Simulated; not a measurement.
## Simulated STM of Fe monolayer on Ir(111), started ferromagnetic

Wanted: filled- and empty-state images of Fe monolayer on Ir(111), started ferromagnetic.

Program: an electronic-structure code. Level of theory: plane-wave DFT, PBE, built-in PAW, in the first sound run; inputs show where later runs differ. Results are calculated unless marked as measured.

## 1. The starting structure

The cell holds 10 atoms: 8 Ir and 2 Fe. Its edges and angles: a = 5.431 Å, b = 2.715 Å, c = 25.783 Å, α = 90.0°, β = 90.0°, γ = 60.0°. Vacuum lies along c.

## 2. Relaxing the slab

The structure is relaxed first, because levels and dipoles at a surface follow the positions of the outer atoms.

File input.yaml:

```yaml
crystal:
  lattice:
    - [5.4305800795, 0.0, 0.0]
    - [1.3576450199, 2.3515101531, 0.0]
    - [0.0, 0.0, 25.783192793]
  atoms:
    - { symbol: Ir, position: [0.33333333, 0.66666667, 0.3296721267] }
    - { symbol: Ir, position: [0.83333333, 0.66666667, 0.3296721267] }
    - { symbol: Ir, position: [0.0, 0.0, 0.4156593452] }
    - { symbol: Ir, position: [0.5, 0.0, 0.4156593452] }
    - { symbol: Ir, position: [0.16666667, 0.33333333, 0.5016465638] }
    - { symbol: Ir, position: [0.66666667, 0.33333333, 0.5016465638] }
    - { symbol: Ir, position: [0.33333333, 0.66666667, 0.5876337823] }
    - { symbol: Ir, position: [0.83333333, 0.66666667, 0.5876337823] }
    - { symbol: Fe, position: [0.0, 0.0, 0.6703278733], spin: 3.0 }
    - { symbol: Fe, position: [0.5, 0.0, 0.6703278733], spin: 3.0 }
magnetization:
  spin_polarized: true
kpoints:
  mp_grid: { grid: [6, 12, 1] }
hamiltonian:
  xc: pbe
scf:
  occupations: { method: fermi_dirac, width: 0.1 }
  convergence: { dr2_threshold: 1.0e-08 }
efield:
  axis: 3
  dipole_correction: true
  ramp_position: 0.97
  ramp_width: 0.06
relax:
  f_tol: 0.015
  max_steps: 90
  constraints: [{ sites: [0, 1, 2, 3] }]
output:
  write_potential: true
  write_density: true
  volumetric_format: npy
```

Command:

```
> dft run input.yaml --threads 4 --pin off --max-ram 6144MiB --backend cpu --events-out ev --progress --plain --runs-dir out
```

Numbers of over 12 decimals in the logs are rounded to 6 here.

Log:

```text
Engine: dft, aarch64-unknown-linux-gnu
Pseudopotentials: kind: paw
Pseudopotential: Ir, paw, valence charge 17, recommended cutoff 420 eV (normal), Ir.paw
Pseudopotential: Fe, paw, valence charge 16, recommended cutoff 420 eV (normal), Fe.paw
Functional definition: PBE
  parameter kappa = 0.804
  parameter beta = 0.066725
  exchange = pbe_x(kappa = kappa, mu = beta*pi^2/3)
  correlation = pbe_c(beta = beta)
Crystal: 10 atoms, lattice volume = 329.253 Å³
Basis set: ecut = 420 eV, 6437 PW (Γ), exchange–correlation on 80×40×360 points (8 copies of the dense FFT grid, shifted against one another)
Bands: 105, of which v1, the nominal top of the filled ones, is band 84 counted from 1 (83 counted from 0)
Symmetry: 4 space group operations
k-points: 25 of 72 (time reversal used)
Non-local potential: Ir, projectors of the file, l = 0: 3, l = 1: 2, l = 2: 2, l = 3: 1
Non-local potential: Fe, projectors of the file, l = 0: 3, l = 1: 2, l = 2: 3, l = 3: 1
PAW form: soft (Blöchl's): semilocal exchange-correlation on the pseudo side does not see the compensation charge
PAW one-centre angular grid: Ir, 590 points (default); XC on 64 Gauss nodes
PAW one-centre angular grid: Fe, 590 points (default); XC on 64 Gauss nodes
Initial density: superposition of atomic densities (neutral atoms: chi_scale 0, normalization atom)
Starting moments: Σ|m| = 6 μB on 2 of 10 sites
Initial wavefunctions: pseudopotential atomic-orbital guess
Functional: x = pbe(κ = 0.804, μ = 0.219515), c = pbe(β = 0.066725)
SCF iter   1: F=—  HF=-104440.097862 eV  |F-HF|=—  |Δ(HF+E_count)|=         —  Δρ=2.12e-2 (↑1.62e-2 ↓2.12e-2)  dr2=9.60e0  dr2_m=2.79e-1  M=6.168 μB ∫|m|=6.445 μB  β_m=1.00  ethr=3.10e-3  p=-0.000 e·Å  D=-1.23e-6 V/Å  ΔV_dip=0.00 eV  dr2_dipole=8.54e-1  V_vac-E_F(+/−)=6.65/6.65 eV  ⟨swp⟩=7.5  Hψ=22702  notcnv=0  defer=81
Mixer restart at iter 1: flushing history
efield: sawtooth ramp at fractional position 0.9700 (set: `efield.ramp_position`, or a place that a band, a saddle search or an elastic batch's reference lends), width 0.0600; the density the first Hamiltonian is built on has a dipole p = -0.000 e·Å; the dipole correction subtracts the counter field D = -1.23e-6 V/Å, which shifts the + side's vacuum level by +0.00 eV against the − side's; the planar-averaged density in the ramp window peaks in size at 1.6e-5 e/Å³
preconditioner: auto → LDOS  [metal: Δε(μ)=0.015 eV  Ē_g=6.777 eV  σ=0.100 eV  W_gap=0.04  n_scr=68 (ndim 8)  ℏωp=19.2 eV  f_vac=0.520  D(μ)=11.65/eV (n_scr^D=72)]
spin=Collinear: LDOS preconditioning applied to the charge; magnetization (m = ρ↑ − ρ↓) channel mixes plain (no charge-response kernel on spin).
SCF iter   2: F=—  HF=-104439.614326 eV  |F-HF|=—  |Δ(HF+E_count)|=   4.84e-1  Δρ=1.03e-2 (↑9.28e-3 ↓1.03e-2)  dr2=3.56e0  dr2_m=5.93e-3  M=6.063 μB ∫|m|=6.582 μB  β_m=0.41  ethr=3.10e-3  p=0.006 e·Å  D=3.27e-3 V/Å  ΔV_dip=-0.08 eV  dr2_dipole=1.81e-1  V_vac-E_F(+/−)=6.15/6.23 eV  ⟨swp⟩=2.7  Hψ=7979  notcnv=0  defer=207
density mixer auto → msr1: a metal under ldos (density of states about μ 2.24 of a free-electron gas's, 68 screened modes)
SCF iter   3: F=—  HF=-104439.656748 eV  |F-HF|=—  |Δ(HF+E_count)|=   4.24e-2  Δρ=7.06e-3 (↑7.06e-3 ↓4.53e-3)  dr2=6.04e-1  dr2_m=5.05e-2  M=5.979 μB ∫|m|=6.660 μB  β_m=0.59  ethr=2.12e-3  p=0.027 e·Å  D=1.49e-2 V/Å  ΔV_dip=-0.38 eV  dr2_dipole=1.06e-1  V_vac-E_F(+/−)=5.42/5.80 eV  ⟨swp⟩=2.7  Hψ=7639  notcnv=0  defer=207
SCF iter   4: F=—  HF=-104439.735295 eV  |F-HF|=—  |Δ(HF+E_count)|=   7.85e-2  Δρ=2.96e-3 (↑2.96e-3 ↓2.18e-3)  dr2=1.81e-1  dr2_m=9.31e-3  M=5.912 μB ∫|m|=6.590 μB  β_m=0.76  ethr=3.59e-4  p=0.039 e·Å  D=2.16e-2 V/Å  ΔV_dip=-0.56 eV  dr2_dipole=5.41e-2  V_vac-E_F(+/−)=5.08/5.64 eV  ⟨swp⟩=2.2  Hψ=7134  notcnv=0  defer=194
SCF iter   5: F=—  HF=-104439.757319 eV  |F-HF|=—  |Δ(HF+E_count)|=         —  Δρ=1.77e-3 (↑1.77e-3 ↓1.70e-3)  dr2=2.51e-2  dr2_m=8.14e-3  M=5.722 μB ∫|m|=6.423 μB  β_m=0.76  ethr=1.08e-4  p=0.056 e·Å  D=3.06e-2 V/Å  ΔV_dip=-0.79 eV  dr2_dipole=4.66e-3  V_vac-E_F(+/−)=4.75/5.54 eV  ⟨swp⟩=2.0  Hψ=8267  notcnv=0  defer=199
SCF iter   6: F=—  HF=-104439.756636 eV  |F-HF|=—  |Δ(HF+E_count)|=   6.83e-4  Δρ=7.22e-4 (↑5.97e-4 ↓7.22e-4)  dr2=1.03e-2  dr2_m=7.63e-5  M=5.736 μB ∫|m|=6.442 μB  β_m=0.69  ethr=1.50e-5  p=0.054 e·Å  D=2.98e-2 V/Å  ΔV_dip=-0.77 eV  dr2_dipole=4.28e-4  V_vac-E_F(+/−)=4.72/5.49 eV  ⟨swp⟩=2.3  Hψ=8924  notcnv=0  defer=199
SCF iter   7: F=—  HF=-104439.755341 eV  |F-HF|=—  |Δ(HF+E_count)|=   1.30e-3  Δρ=5.01e-4 (↑5.01e-4 ↓2.69e-4)  dr2=1.81e-3  dr2_m=2.71e-4  M=5.716 μB ∫|m|=6.427 μB  β_m=0.68  ethr=6.11e-6  p=0.057 e·Å  D=3.13e-2 V/Å  ΔV_dip=-0.81 eV  dr2_dipole=1.96e-4  V_vac-E_F(+/−)=4.69/5.50 eV  ⟨swp⟩=2.8  Hψ=10215  notcnv=0  defer=199
SCF iter   8: F=—  HF=-104439.755060 eV  |F-HF|=—  |Δ(HF+E_count)|=   2.81e-4  Δρ=1.35e-4 (↑8.15e-5 ↓1.35e-4)  dr2=2.01e-4  dr2_m=8.52e-6  M=5.716 μB ∫|m|=6.430 μB  β_m=0.64  ethr=1.08e-6  p=0.058 e·Å  D=3.20e-2 V/Å  ΔV_dip=-0.82 eV  dr2_dipole=8.21e-7  V_vac-E_F(+/−)=4.67/5.49 eV  ⟨swp⟩=2.7  Hψ=9157  notcnv=0  defer=199
SCF iter   9: F=—  HF=-104439.755068 eV  |F-HF|=—  |Δ(HF+E_count)|=   7.60e-6  Δρ=3.88e-5 (↑3.88e-5 ↓3.48e-5)  dr2=2.19e-5  dr2_m=2.04e-6  M=5.715 μB ∫|m|=6.432 μB  β_m=0.72  ethr=1.20e-7  p=0.059 e·Å  D=3.23e-2 V/Å  ΔV_dip=-0.83 eV  dr2_dipole=4.91e-6  V_vac-E_F(+/−)=4.66/5.49 eV  ⟨swp⟩=2.5  Hψ=8013  notcnv=0  defer=199
SCF iter  10: F=—  HF=-104439.755077 eV  |F-HF|=—  |Δ(HF+E_count)|=   8.86e-6  Δρ=2.12e-5 (↑2.12e-5 ↓2.02e-5)  dr2=8.11e-6  dr2_m=6.05e-7  M=5.714 μB ∫|m|=6.433 μB  β_m=0.61  ethr=1.31e-8  p=0.060 e·Å  D=3.27e-2 V/Å  ΔV_dip=-0.84 eV  dr2_dipole=1.28e-7  V_vac-E_F(+/−)=4.64/5.49 eV  ⟨swp⟩=3.0  Hψ=9575  notcnv=0  defer=199
SCF iter  11: F=—  HF=-104439.755076 eV  |F-HF|=—  |Δ(HF+E_count)|=   6.09e-7  Δρ=1.06e-5 (↑6.60e-6 ↓1.06e-5)  dr2=3.55e-6  dr2_m=8.58e-8  M=5.713 μB ∫|m|=6.433 μB  β_m=0.55  ethr=4.83e-9  p=0.060 e·Å  D=3.29e-2 V/Å  ΔV_dip=-0.85 eV  dr2_dipole=9.36e-7  V_vac-E_F(+/−)=4.64/5.49 eV  ⟨swp⟩=2.3  Hψ=8032  notcnv=0  defer=199
SCF iter  12: F=—  HF=-104439.755076 eV  |F-HF|=—  |Δ(HF+E_count)|=   7.92e-8  Δρ=5.03e-6 (↑4.59e-6 ↓5.03e-6)  dr2=4.15e-7  dr2_m=5.02e-8  M=5.713 μB ∫|m|=6.433 μB  β_m=0.74  ethr=2.11e-9  p=0.060 e·Å  D=3.29e-2 V/Å  ΔV_dip=-0.85 eV  dr2_dipole=1.03e-7  V_vac-E_F(+/−)=4.64/5.49 eV  ⟨swp⟩=1.7  Hψ=6086  notcnv=0  defer=199
[...]
SCF iter   4: F=—  HF=-104439.789911 eV  |F-HF|=—  |Δ(HF+E_count)|=   6.74e-5  Δρ=1.37e-4 (↑1.37e-4 ↓1.37e-4)  dr2=1.13e-4  dr2_m=4.97e-5  M=5.651 μB ∫|m|=6.388 μB  β_m=0.66  ethr=5.16e-7  p=0.059 e·Å  D=3.24e-2 V/Å  ΔV_dip=-0.84 eV  dr2_dipole=2.09e-5  V_vac-E_F(+/−)=4.65/5.48 eV  ⟨swp⟩=2.0  Hψ=7350  notcnv=0  defer=196
SCF iter   5: F=—  HF=-104439.789990 eV  |F-HF|=—  |Δ(HF+E_count)|=   7.84e-5  Δρ=7.36e-5 (↑7.36e-5 ↓3.26e-5)  dr2=2.28e-5  dr2_m=6.76e-6  M=5.658 μB ∫|m|=6.393 μB  β_m=0.63  ethr=6.71e-8  p=0.059 e·Å  D=3.26e-2 V/Å  ΔV_dip=-0.84 eV  dr2_dipole=2.32e-6  V_vac-E_F(+/−)=4.64/5.48 eV  ⟨swp⟩=2.3  Hψ=9311  notcnv=0  defer=196
SCF iter   6: F=—  HF=-104439.789988 eV  |F-HF|=—  |Δ(HF+E_count)|=   1.24e-6  Δρ=1.70e-5 (↑1.31e-5 ↓1.70e-5)  dr2=3.02e-6  dr2_m=3.62e-7  M=5.658 μB ∫|m|=6.393 μB  β_m=0.64  ethr=1.36e-8  p=0.059 e·Å  D=3.27e-2 V/Å  ΔV_dip=-0.84 eV  dr2_dipole=1.38e-7  V_vac-E_F(+/−)=4.64/5.48 eV  ⟨swp⟩=2.8  Hψ=9421  notcnv=0  defer=196
SCF iter   7: F=—  HF=-104439.789989 eV  |F-HF|=—  |Δ(HF+E_count)|=   9.57e-7  Δρ=6.57e-6 (↑6.32e-6 ↓6.57e-6)  dr2=1.74e-6  dr2_m=7.93e-8  M=5.658 μB ∫|m|=6.393 μB  β_m=0.56  ethr=1.80e-9  p=0.059 e·Å  D=3.27e-2 V/Å  ΔV_dip=-0.84 eV  dr2_dipole=6.96e-7  V_vac-E_F(+/−)=4.64/5.48 eV  ⟨swp⟩=3.1  Hψ=9798  notcnv=0  defer=196
SCF iter   8: F=—  HF=-104439.789989 eV  |F-HF|=—  |Δ(HF+E_count)|=   9.26e-9  Δρ=4.80e-6 (↑4.80e-6 ↓4.59e-6)  dr2=5.33e-7  dr2_m=5.27e-8  M=5.658 μB ∫|m|=6.393 μB  β_m=0.75  ethr=1.03e-9  p=0.060 e·Å  D=3.27e-2 V/Å  ΔV_dip=-0.84 eV  dr2_dipole=3.40e-7  V_vac-E_F(+/−)=4.64/5.48 eV  ⟨swp⟩=2.0  Hψ=6656  notcnv=0  defer=196
SCF iter   9: F=—  HF=-104439.789989 eV  |F-HF|=—  |Δ(HF+E_count)|=   1.35e-7  Δρ=1.54e-6 (↑1.54e-6 ↓1.48e-6)  dr2=2.41e-8  dr2_m=4.23e-9  M=5.659 μB ∫|m|=6.393 μB  β_m=0.77  ethr=3.17e-10  p=0.060 e·Å  D=3.27e-2 V/Å  ΔV_dip=-0.84 eV  dr2_dipole=2.39e-9  V_vac-E_F(+/−)=4.64/5.48 eV  ⟨swp⟩=2.0  Hψ=6863  notcnv=0  defer=196
SCF iter  10: F=—  HF=-104439.789989 eV  |F-HF|=—  |Δ(HF+E_count)|=   1.87e-8  Δρ=6.40e-7 (↑6.40e-7 ↓5.36e-7)  dr2=2.96e-9  dr2_m=7.35e-10  M=5.659 μB ∫|m|=6.393 μB  β_m=0.83  ethr=1.44e-11  p=0.060 e·Å  D=3.27e-2 V/Å  ΔV_dip=-0.84 eV  dr2_dipole=7.72e-14  V_vac-E_F(+/−)=4.64/5.48 eV  ⟨swp⟩=2.9  Hψ=10031  notcnv=0  defer=196
SCF iter  11: F=—  HF=-104439.789989 eV  |F-HF|=—  |Δ(HF+E_count)|=   5.18e-9  Δρ=9.55e-7 (↑4.20e-7 ↓9.55e-7)  dr2=2.01e-8  dr2_m=6.87e-10  M=5.659 μB ∫|m|=6.393 μB  β_m=0.75  ethr=1.76e-12  p=0.060 e·Å  D=3.28e-2 V/Å  ΔV_dip=-0.84 eV  dr2_dipole=8.46e-9  V_vac-E_F(+/−)=4.64/5.48 eV  ⟨swp⟩=2.9  Hψ=10323  notcnv=0  defer=196
SCF iter  12: F=-104439.789989 eV  HF=-104439.789989 eV  |F-HF|=4.66e-9  |Δ(HF+E_count)|=  4.37e-10  Δρ=4.42e-7 (↑2.10e-7 ↓4.42e-7)  dr2=3.54e-9  dr2_m=2.45e-10  M=5.659 μB ∫|m|=6.393 μB  ethr=1.76e-12  p=0.060 e·Å  D=3.28e-2 V/Å  ΔV_dip=-0.84 eV  dr2_dipole=1.66e-9  V_vac-E_F(+/−)=4.64/5.48 eV  ⟨swp⟩=6.4  Hψ=30545  notcnv=0
SCF 4 converged in 12 iterations: F = -104439.789989 eV  dr2 = 3.54e-9
relax step   4: F+E_penalty+E_count = -104439.78998948 eV  Δ(F+E_penalty+E_count) = -4.132e-3 eV  max|allowed force component| = 6.824e-3 eV/Å  Δτ_max = 0.0258 Å  (12 SCF iters, accepted)
NSCF: frozen V_eff on 25 k-points
the search or the solves at the SCF's close seem to have found levels that the self-consistency loop had missed (the run counts 1). By its estimate they hold under 1e-12 electrons; where the run keeps them, the occupations were computed again with them
WARN: The output density's exchange-correlation potential varies sharply where the density is thin. Do not read a vacuum level from v_tot or v_xc, or from such a field of the output density. On a cell that repeats whose density bears no net charge and no dipole along the vacuum's axis use v_es (v_loc + v_h of the components); under efield.dipole_correction with no amplitude use v_es + v_field, which holds any externa [...]
SCF converged after 12 iterations
Magnetization: 5.6586 μB (86.8293 up, 81.1707 down)
Absolute magnetization: 6.3967 μB (∫|ρ↑−ρ↓|, with the PAW one-centre terms)
Spin contamination: 0.8218 ħ² per cell (⟨S²⟩ above its minimum at these occupations)
Per-site moments (μB) at R_I (Å): [(0.017309, 1.120057), (0.017309, 1.120057), (-0.00168648, 1.120057), (-0.00168648, 1.120057), (-0.089888, 1.120057), (-0.089888, 1.120057), (0.080031, 1.076720), (0.080031, 1.076720), (2.802296, 1.076720), (2.802296, 1.076720)]
Free energy (F): -104439.789989 eV
Harris-Foulkes:  -104439.789989 eV  (|F-HF|=4.66e-9)
Internal energy: -104439.395837 eV  (E = F + TS)
E sigma→0 (E₀):  -104439.592913 eV
Entropy (-TS):   -0.394153 eV (-39.415 meV/atom)
Fermi energy:    7.225204 eV
Dipole field:    D = 0.032711 V/Å  (p = 0.059520 e·Å, saw-weighted, corrected)
Work function:   Φ+ = 4.6386 eV   Φ− = 5.4820 eV
Levels:          The Fermi level and band energies are counted from a zero that moves with the ramp; work functions are not
--- Per-component energies (eV) ---
  E_band       = -3936.033150
  E_kinetic    = 5666.950339
  E_local      = -301985.087920  (includes V_loc(G=0)·N_el)
  E_nonlocal   = 1029.712023
  E_hartree    = 148252.743697
  E_xc         = -2370.482786
  E_vxc        = -2691.987479  (∫ρ·V_xc dr)
  E_paw        = -76525.040788  (= ΣΔE_a)
  E_vpaw       = -2461.182076  (= ΣTr[D̂ρ^β])
  E_aug_tail   = 0.002200  (compensation charges beyond the density's cutoff)
  E_efield     = 0.000973  (sawtooth field / dipole correction)
  E_vefield    = 0.063212  (∫n·V_field dr)
  E_ewald      = 121491.806425
  E_smearing   = -0.394153  (= −TS)
  E_closure    = -0.000000  (closes the sum)
  Σ components = -104439.789989   (vs F -104439.789989, Δ=0.00e0)
--- Forces (eV/Å), atoms counted from 1 ---
  atom   1  Ir     0.00000004    -0.00000002     0.19674522
  atom   2  Ir     0.00000004    -0.00000002     0.19674522
  atom   3  Ir    -0.00000001     0.00000000    -0.20016800
  atom   4  Ir    -0.00000001     0.00000000    -0.20016800
  atom   5  Ir    -0.00000000     0.00000000     0.00475015
  atom   6  Ir    -0.00000000     0.00000000     0.00475015
  atom   7  Ir    -0.00000001     0.00000001    -0.00682415
  atom   8  Ir    -0.00000001     0.00000001    -0.00682415
  atom   9  Fe    -0.00000002     0.00000001     0.00551005
  atom  10  Fe    -0.00000002     0.00000001     0.00551005
  max |Σ_I F_I| component: 2.65e-5 eV/Å
--- Band table (eV; the first three rows and the last of 50) ---
  k-point 0 ↑: bands = [... 80 lower, 6.4647, 6.4661, 6.4661, 6.6597, 6.7889, 7.2672, 7.2672, 7.2729, ... 17 higher]
  k-point 1 ↑: bands = [... 80 lower, 6.1016, 6.3873, 6.4402, 6.5104, 6.5836, 6.6943, 6.9999, 7.2740, ... 17 higher]
  k-point 2 ↑: bands = [... 80 lower, 5.7595, 5.9092, 6.0723, 6.2452, 6.5186, 6.5299, 6.6037, 6.7597, ... 17 higher]
  k-point 24 ↓: bands = [... 80 lower, 7.4916, 7.4916, 8.0159, 8.0159, 8.3509, 8.3509, 8.5888, 8.5888, ... 17 higher]
--- Relaxed structure (4 steps of the walk, 4 accepted, 0 SCFs on fresh bases) ---
  F+E_penalty+E_count = -104439.78998948 eV   max|allowed force component| = 6.824e-3 eV/Å
  atoms:
    - { symbol: Ir, position: [0.33333333, 0.66666667, 0.329672] }
    - { symbol: Ir, position: [0.833333, 0.66666667, 0.329672] }
    - { symbol: Ir, position: [0.0, 0.0, 0.4156593452] }
    - { symbol: Ir, position: [0.500000, 0.0, 0.4156593452] }
    - { symbol: Ir, position: [0.166667, 0.333333, 0.501728] }
    - { symbol: Ir, position: [0.666667, 0.333333, 0.501728] }
    - { symbol: Ir, position: [0.333333, 0.666667, 0.589956] }
    - { symbol: Ir, position: [0.833333, 0.666667, 0.589956] }
    - { symbol: Fe, position: [5.405103504602962e-9, -5.405103504079309e-9, 0.670901] }
    - { symbol: Fe, position: [0.500000, -5.405103504079308e-9, 0.670901] }
```

It took 5.1 min on 4 threads of Arm Neoverse V1, shared host; peak memory 1.8 GiB; 20 min of CPU time.

Relaxation path:

```csv
step,energy less that of the first step (eV),largest force component (eV/Å)
1,0.0000,0.6613
2,-0.0075,0.2674
3,-0.0308,0.1568
4,-0.0349,0.0068
```

Forces are held to the 4 operations that the run works with; a distortion that breaks them can't arise in this run.

The atoms that moved most (Å):

```csv
atom,dx,dy,dz,length
Ir7,0.000,0.000,0.060,0.060
Ir8,0.000,0.000,0.060,0.060
Fe10,0.000,0.000,0.015,0.015
Fe9,0.000,0.000,0.015,0.015
```

This step gave:

```yaml
energy_at_zero_smearing: -104439.5929 eV
total_moment: 5.659 μB
work_function_upper_face: 4.639 eV
work_function_lower_face: 5.482 eV
dipole_along_the_normal: 0.05952 e·Å
step_between_the_vacuum_levels: -0.8434 eV
```

Site moment by atom:

```csv
atom,site moment (μB)
Ir1,0.02
Ir2,0.02
Ir3,0.00
Ir4,0.00
Ir5,-0.09
Ir6,-0.09
Ir7,0.08
Ir8,0.08
Fe9,2.80
Fe10,2.80
```

The relaxation took 4 steps and lowered the energy by 0.035 eV; the largest force on the free atoms ends at 0.0068 eV/Å.

The work function of the upper face is 4.64 eV.

(Continued in part 2 of 3.)

[Logs are printed without paths, hosts, clocks, repeated set-up lines and the standing remarks that a program may print on its own settings, such as how far it seeks lower states.]

[Hosts, paths, dates, database ids (printed as entryN), source tags and the programs' standing remarks are cut or masked in the printed files.]
